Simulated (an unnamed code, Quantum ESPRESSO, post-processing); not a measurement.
# Ca(111), 4 layers, one monolayer of Cl on fcc sites: capacitance across a vacuum gap, part 4 of 7

Aim: potential against charge for Ca(111), 4 layers, one monolayer of Cl on fcc sites facing a metal electrode, and the capacitance that follows.

Quantum ESPRESSO 7.5; plane-wave DFT, PBE, GBRV ultrasoft pseudopotentials; geometry by the unnamed code with PAW datasets.

So far. Step 5 (Self-consistent run): The electrode's potential over the Fermi level goes from 2.528 to 4.056 eV, the far face's from 2.970 to 2.971 eV. Step 6 (Ground state: charge 0.0202 e): The electrode's potential over the Fermi level goes from 4.056 to 5.597 eV, the far face's from 2.971 to 2.974 eV.

## 7. Ground state: charge 0.0404 e

File q4.in:

```
&control
  prefix = 'q4'
  outdir = './out'
  pseudo_dir = './pseudo'
  calculation = 'scf'
  tprnfor = .true.
/
&system
  ibrav = 0
  nat = 5
  ntyp = 2
  ecutwfc = 40
  ecutrho = 200
  occupations = 'smearing'
  smearing = 'mv'
  degauss = 0.02
  assume_isolated = 'esm'
  esm_bc = 'bc3'
  tot_charge = 0.0404
/
&electrons
  conv_thr = 1e-08
  mixing_beta = 0.4
  electron_maxstep = 120
  mixing_mode = 'local-TF'
  startingpot = 'file'
/
ATOMIC_SPECIES
  Ca  40.0780  ca_pbe_v1.uspp.F.UPF
  Cl  35.4500  cl_pbe_v1.4.uspp.F.UPF
CELL_PARAMETERS angstrom
  3.94565583902055 0.00000000000000 0.00000000000000
  1.97282791951028 3.41703819118220 0.00000000000000
  0.00000000000000 0.00000000000000 27.66484350620000
ATOMIC_POSITIONS crystal
  Ca  -0.000000000000 -0.000000000000 -0.123620380539
  Ca  0.333333333333 0.333333333333 -0.007168809039
  Ca  0.666666666667 0.666666666667 0.108813171680
  Ca  -0.000000000000 -0.000000000000 0.227892579153
  Cl  0.333333333333 0.333333333333 0.282905575809
K_POINTS automatic
  6 6 1 0 0 0
```

Command:

```sh
$ cp -r out/q3.save out/q4.save
$ OMP_NUM_THREADS=1 mpirun -n 2 pw.x -nk 2 -in q4.in > q4.out
```

Output:

```text
[banner, memory and clock lines left out]
Program PWSCF v.7.5 starts
[...]
Message from routine setup:
[...]
number of electrons       =        46.96
     number of Kohn-Sham states=           28
     kinetic-energy cutoff     =      40.0000  Ry
     charge density cutoff     =     200.0000  Ry
[...]
number of k points=     7  Marzari-Vanderbilt smearing, width (Ry)=  0.0200
[...]
Dense  grid:   120235 G-vectors     FFT dimensions: (  36,  36, 240)
[...]
The initial density is read from file :
[...]
negative rho (up, down):  1.496E-02 0.000E+00
     Starting wfcs are   44 randomized atomic wfcs
[...]
negative rho (up, down):  1.517E-02 0.000E+00
[...]
estimated scf accuracy    <       0.99402227 Ry
[...]
negative rho (up, down):  1.567E-02 0.000E+00
[...]
estimated scf accuracy    <       0.19403544 Ry
[...]
negative rho (up, down):  1.566E-02 0.000E+00
[...]
estimated scf accuracy    <       0.02039221 Ry
[...]
negative rho (up, down):  1.512E-02 0.000E+00
[...]
estimated scf accuracy    <       0.01092139 Ry
[...]
negative rho (up, down):  1.488E-02 0.000E+00
[...]
estimated scf accuracy    <       0.00449585 Ry
[...]
negative rho (up, down):  1.491E-02 0.000E+00
[...]
estimated scf accuracy    <       0.00256491 Ry
[...]
negative rho (up, down):  1.495E-02 0.000E+00
[...]
estimated scf accuracy    <       0.00616388 Ry
[...]
negative rho (up, down):  1.498E-02 0.000E+00
[...]
estimated scf accuracy    <       0.00360747 Ry
[...]
negative rho (up, down):  1.499E-02 0.000E+00
[...]
estimated scf accuracy    <       0.00123641 Ry
[...]
negative rho (up, down):  1.499E-02 0.000E+00
[...]
estimated scf accuracy    <       0.00052057 Ry
[...]
negative rho (up, down):  1.501E-02 0.000E+00
[...]
estimated scf accuracy    <       0.00071635 Ry
[...]
negative rho (up, down):  1.501E-02 0.000E+00
[...]
estimated scf accuracy    <       0.00047906 Ry
[...]
negative rho (up, down):  1.499E-02 0.000E+00
[...]
estimated scf accuracy    <       0.00020945 Ry
[...]
negative rho (up, down):  1.497E-02 0.000E+00
[...]
estimated scf accuracy    <       0.00018544 Ry
[...]
negative rho (up, down):  1.496E-02 0.000E+00
[...]
estimated scf accuracy    <       0.00010254 Ry
[...]
negative rho (up, down):  1.497E-02 0.000E+00
[...]
estimated scf accuracy    <       0.00003513 Ry
[...]
negative rho (up, down):  1.496E-02 0.000E+00
[...]
estimated scf accuracy    <       0.00003325 Ry
[...]
negative rho (up, down):  1.494E-02 0.000E+00
[...]
estimated scf accuracy    <       0.00002249 Ry
[...]
negative rho (up, down):  1.495E-02 0.000E+00
[...]
estimated scf accuracy    <       0.00001629 Ry
[...]
negative rho (up, down):  1.496E-02 0.000E+00
[...]
estimated scf accuracy    <       0.00001120 Ry
[...]
negative rho (up, down):  1.497E-02 0.000E+00
[...]
estimated scf accuracy    <       0.00000261 Ry
[...]
negative rho (up, down):  1.495E-02 0.000E+00
[...]
estimated scf accuracy    <       0.00000393 Ry
[...]
negative rho (up, down):  1.496E-02 0.000E+00
[...]
estimated scf accuracy    <       0.00000144 Ry
[...]
negative rho (up, down):  1.496E-02 0.000E+00
[...]
estimated scf accuracy    <       0.00000056 Ry
[...]
negative rho (up, down):  1.496E-02 0.000E+00
[...]
estimated scf accuracy    <       0.00000151 Ry
[...]
negative rho (up, down):  1.496E-02 0.000E+00
[...]
estimated scf accuracy    <       0.00000122 Ry
[...]
negative rho (up, down):  1.497E-02 0.000E+00
[...]
estimated scf accuracy    <       0.00000109 Ry
[...]
negative rho (up, down):  1.497E-02 0.000E+00
[...]
estimated scf accuracy    <       0.00000163 Ry
[...]
negative rho (up, down):  1.498E-02 0.000E+00
[...]
estimated scf accuracy    <       0.00000008 Ry
[...]
negative rho (up, down):  1.497E-02 0.000E+00
[...]
estimated scf accuracy    <       0.00000035 Ry
[...]
negative rho (up, down):  1.498E-02 0.000E+00
[...]
estimated scf accuracy    <       0.00000012 Ry
[...]
negative rho (up, down):  1.498E-02 0.000E+00
[...]
estimated scf accuracy    <       0.00000006 Ry
[...]
negative rho (up, down):  1.498E-02 0.000E+00
[...]
estimated scf accuracy    <       0.00000011 Ry
[...]
negative rho (up, down):  1.497E-02 0.000E+00
[...]
estimated scf accuracy    <       0.00000003 Ry
[...]
negative rho (up, down):  1.498E-02 0.000E+00
[...]
estimated scf accuracy    <       0.00000002 Ry
[...]
negative rho (up, down):  1.498E-02 0.000E+00
[...]
estimated scf accuracy    <       0.00000004 Ry
[...]
negative rho (up, down):  1.498E-02 0.000E+00
[...]
estimated scf accuracy    <       0.00000002 Ry
[...]
negative rho (up, down):  1.498E-02 0.000E+00
[...]
the Fermi energy is    -7.1473 ev
!    total energy              =    -333.18804377 Ry
     estimated scf accuracy    <          5.5E-09 Ry
     smearing contrib. (-TS)   =      -0.00448892 Ry
     internal energy E=F+TS    =    -333.18355484 Ry
[...]
one-electron contribution =  -20002.44994596 Ry
     hartree contribution      =    9984.38011254 Ry
     xc contribution           =     -56.58939557 Ry
     ewald contribution        =    9741.47567415 Ry
     convergence has been achieved in  38 iterations
     negative rho (up, down):  1.498E-02 0.000E+00
[...]
Total force =     0.011648     Total SCF correction =     0.000277
[...]
```

This step gave:

| Item | Value |
| --- | --- |
| Fermi energy | -7.147 eV |
| vacuum line at the lower end of the cell, over the Fermi level | 2.972 eV |
| slope of the potential above | 0.5407 eV/Å |
| vacuum line at the upper end of the cell, over the Fermi level | 7.146 eV |

The electrode's potential over the Fermi level goes from 5.597 to 7.146 eV, the far face's from 2.974 to 2.972 eV.

## 8. Ground state: charge 0.0809 e

q5.in, as its differences from the input of step 7:

```diff
@@ -1,3 +1,3 @@
 &control
-  prefix = 'q4'
+  prefix = 'q5'
   outdir = './out'
@@ -18,3 +18,3 @@
   esm_bc = 'bc3'
-  tot_charge = 0.0404
+  tot_charge = 0.0809
 /
```

Command:

```sh
$ cp -r out/q4.save out/q5.save
$ OMP_NUM_THREADS=1 mpirun -n 2 pw.x -nk 2 -in q5.in > q5.out
```

Output:

```text
[banner, memory and clock lines left out]
Program PWSCF v.7.5 starts
[...]
Message from routine setup:
[...]
number of electrons       =        46.92
     number of Kohn-Sham states=           28
     kinetic-energy cutoff     =      40.0000  Ry
     charge density cutoff     =     200.0000  Ry
[...]
number of k points=     7  Marzari-Vanderbilt smearing, width (Ry)=  0.0200
[...]
Dense  grid:   120235 G-vectors     FFT dimensions: (  36,  36, 240)
[...]
The initial density is read from file :
[...]
negative rho (up, down):  1.497E-02 0.000E+00
     Starting wfcs are   44 randomized atomic wfcs
[...]
negative rho (up, down):  1.621E-02 0.000E+00
[...]
estimated scf accuracy    <       3.52796474 Ry
[...]
negative rho (up, down):  1.796E-02 0.000E+00
[...]
estimated scf accuracy    <       0.92557632 Ry
[...]
negative rho (up, down):  1.759E-02 0.000E+00
[...]
estimated scf accuracy    <       0.12308673 Ry
[...]
negative rho (up, down):  1.715E-02 0.000E+00
[...]
estimated scf accuracy    <       0.07398758 Ry
[...]
negative rho (up, down):  1.581E-02 0.000E+00
[...]
estimated scf accuracy    <       0.20456044 Ry
[...]
negative rho (up, down):  1.479E-02 0.000E+00
[...]
estimated scf accuracy    <       0.07607689 Ry
[...]
negative rho (up, down):  1.495E-02 0.000E+00
[...]
estimated scf accuracy    <       0.43043099 Ry
[...]
negative rho (up, down):  1.499E-02 0.000E+00
[...]
estimated scf accuracy    <       0.03361513 Ry
[...]
negative rho (up, down):  1.492E-02 0.000E+00
[...]
estimated scf accuracy    <       0.02933775 Ry
[...]
negative rho (up, down):  1.495E-02 0.000E+00
[...]
estimated scf accuracy    <       0.00572445 Ry
[...]
negative rho (up, down):  1.498E-02 0.000E+00
[...]
estimated scf accuracy    <       0.00420967 Ry
[...]
negative rho (up, down):  1.510E-02 0.000E+00
[...]
estimated scf accuracy    <       0.00436043 Ry
[...]
negative rho (up, down):  1.510E-02 0.000E+00
[...]
estimated scf accuracy    <       0.00082417 Ry
[...]
negative rho (up, down):  1.512E-02 0.000E+00
[...]
estimated scf accuracy    <       0.00496482 Ry
[...]
negative rho (up, down):  1.509E-02 0.000E+00
[...]
estimated scf accuracy    <       0.00289608 Ry
[...]
negative rho (up, down):  1.504E-02 0.000E+00
[...]
estimated scf accuracy    <       0.00251167 Ry
[...]
negative rho (up, down):  1.505E-02 0.000E+00
[...]
estimated scf accuracy    <       0.00152376 Ry
[...]
negative rho (up, down):  1.501E-02 0.000E+00
[...]
estimated scf accuracy    <       0.00178348 Ry
[...]
negative rho (up, down):  1.498E-02 0.000E+00
[...]
estimated scf accuracy    <       0.00025747 Ry
[...]
negative rho (up, down):  1.498E-02 0.000E+00
[...]
estimated scf accuracy    <       0.00018076 Ry
[...]
negative rho (up, down):  1.498E-02 0.000E+00
[...]
estimated scf accuracy    <       0.00005307 Ry
[...]
negative rho (up, down):  1.499E-02 0.000E+00
[...]
estimated scf accuracy    <       0.00004952 Ry
[...]
negative rho (up, down):  1.498E-02 0.000E+00
[...]
estimated scf accuracy    <       0.00034838 Ry
[...]
negative rho (up, down):  1.497E-02 0.000E+00
[...]
estimated scf accuracy    <       0.00025380 Ry
[...]
negative rho (up, down):  1.497E-02 0.000E+00
[...]
estimated scf accuracy    <       0.00002344 Ry
[...]
negative rho (up, down):  1.497E-02 0.000E+00
[...]
estimated scf accuracy    <       0.00001895 Ry
[...]
negative rho (up, down):  1.498E-02 0.000E+00
[...]
estimated scf accuracy    <       0.00000190 Ry
[...]
negative rho (up, down):  1.498E-02 0.000E+00
[...]
estimated scf accuracy    <       0.00000129 Ry
[...]
negative rho (up, down):  1.502E-02 0.000E+00
[...]
estimated scf accuracy    <       0.00000117 Ry
[...]
negative rho (up, down):  1.501E-02 0.000E+00
[...]
estimated scf accuracy    <       0.00000136 Ry
[...]
negative rho (up, down):  1.501E-02 0.000E+00
[...]
estimated scf accuracy    <       0.00000100 Ry
[...]
negative rho (up, down):  1.502E-02 0.000E+00
[...]
estimated scf accuracy    <       0.00000085 Ry
[...]
negative rho (up, down):  1.501E-02 0.000E+00
[...]
estimated scf accuracy    <       0.00000100 Ry
[...]
negative rho (up, down):  1.501E-02 0.000E+00
[...]
estimated scf accuracy    <       0.00000207 Ry
[...]
negative rho (up, down):  1.500E-02 0.000E+00
[...]
estimated scf accuracy    <       0.00000034 Ry
[...]
negative rho (up, down):  1.500E-02 0.000E+00
[...]
estimated scf accuracy    <       0.00000015 Ry
[...]
negative rho (up, down):  1.500E-02 0.000E+00
[...]
estimated scf accuracy    <       0.00000014 Ry
[...]
negative rho (up, down):  1.500E-02 0.000E+00
[...]
estimated scf accuracy    <       0.00000009 Ry
[...]
negative rho (up, down):  1.500E-02 0.000E+00
[...]
the Fermi energy is   -10.2800 ev
!    total energy              =    -333.16211249 Ry
     estimated scf accuracy    <          8.6E-09 Ry
     smearing contrib. (-TS)   =      -0.00459034 Ry
     internal energy E=F+TS    =    -333.15752216 Ry
[...]
one-electron contribution =  -19991.84602399 Ry
     hartree contribution      =    9973.77968785 Ry
     xc contribution           =     -56.56686016 Ry
     ewald contribution        =    9741.47567415 Ry
     convergence has been achieved in  39 iterations
     negative rho (up, down):  1.500E-02 0.000E+00
[...]
Total force =     0.021687     Total SCF correction =     0.000361
[...]
```

This step gave:

| Quantity | Value |
| --- | --- |
| Fermi energy | -10.28 eV |
| vacuum line at the lower end of the cell, over the Fermi level | 2.975 eV |
| slope of the potential above | 1.083 eV/Å |
| vacuum line at the upper end of the cell, over the Fermi level | 10.28 eV |

The electrode's potential over the Fermi level goes from 7.146 to 10.278 eV, the far face's from 2.972 to 2.975 eV.

Gauss's law asks for a slope of 180.95 q/A = 1.086 eV/Å in the gap; the run gives 1.083.

Each curve counts from the Fermi level of its own run.

The potential energy (potential at -0.0404 e) oscillates, so the rows of the table below give means over windows of 2 Å about each position, cut where the curve ends. Its maxima inside the range that stand out by 2 % of the span (Å: eV): -1.8: 1.65, 1.4: 1.73, 4.6: 2.03, 7.2: -4.37, 9.4: 3.20. Its minima: -3.5: -11.5, -0.2: -11.4, 3.0: -11.5, 6.3: -11.9, 7.8: -10.9.

The runs together. The potential energy by z; means over each step:

```
z (Å)  potential at -0.0404 e (eV)  potential at -0.0202 e (eV)  potential at 0 e (eV)  potential at 0.0202 e (eV)  potential at 0.0404 e (eV)  potential at 0.0809 e (eV)
  -12                         2.97                         2.97                   2.97                        2.97                        2.97                        2.98
  -10                         2.97                         2.97                   2.97                        2.97                        2.97                        2.97
   -8                         2.96                         2.96                   2.96                        2.97                        2.96                        2.97
   -6                         2.57                         2.58                   2.58                        2.58                        2.58                        2.58
   -4                        -5.06                        -5.06                  -5.06                       -5.06                       -5.07                       -5.07
   -2                       -0.336                       -0.336                 -0.335                      -0.333                      -0.336                      -0.336
    0                        -5.79                        -5.79                  -5.79                       -5.79                       -5.79                       -5.80
    2                        -2.26                        -2.27                  -2.27                       -2.27                       -2.27                       -2.28
    4                        -2.29                        -2.29                  -2.29                       -2.30                       -2.30                       -2.31
    6                        -6.05                        -6.04                  -6.01                       -5.99                       -5.97                       -5.91
    8                        -4.50                        -4.35                  -4.20                       -4.04                       -3.88                       -3.55
   10                         2.97                         3.45                   3.95                        4.46                        4.98                        6.04
   12                         2.01                         3.02                   4.06                        5.10                        6.15                        8.29
```

## 9. Potential against charge, and the capacitance

Numbers from this step:

* mean capacitance (straight-line fit): 1.556 μF/cm²
* effective gap ε₀/C: 5.691 Å

The electrode's potential less the Fermi level by charge of the slab:

```
charge of the slab (1e13 e/cm²)  electrode's potential less the Fermi level (eV)
                          -3.00                                             1.02
                          -1.50                                             2.53
                           0.00                                             4.06
                           1.50                                             5.60
                           3.00                                             7.15
                           6.00                                             10.3
```

Table of differential capacitance by charge of the slab:

```
charge of the slab (1e13 e/cm²)  differential capacitance (μF/cm²)
                          -2.25                               1.59
                          -0.75                               1.57
                           0.75                               1.56
                           2.25                               1.55
                           4.50                               1.54
```

(Continued in part 5 of 7.)

[Logs are printed without paths, hosts, clocks, repeated set-up lines and the standing remarks that a program may print on its own settings, such as how far it seeks lower states.]

[Hosts, paths, dates, database ids (printed as entryN), source tags and the programs' standing remarks are cut or masked in the printed files.]

[Maps of the electrostatic potential energy from the unnamed code leave out the sawtooth potential of an applied field or a dipole correction, so their vacuum need not be flat; planar profiles and work functions include it.]
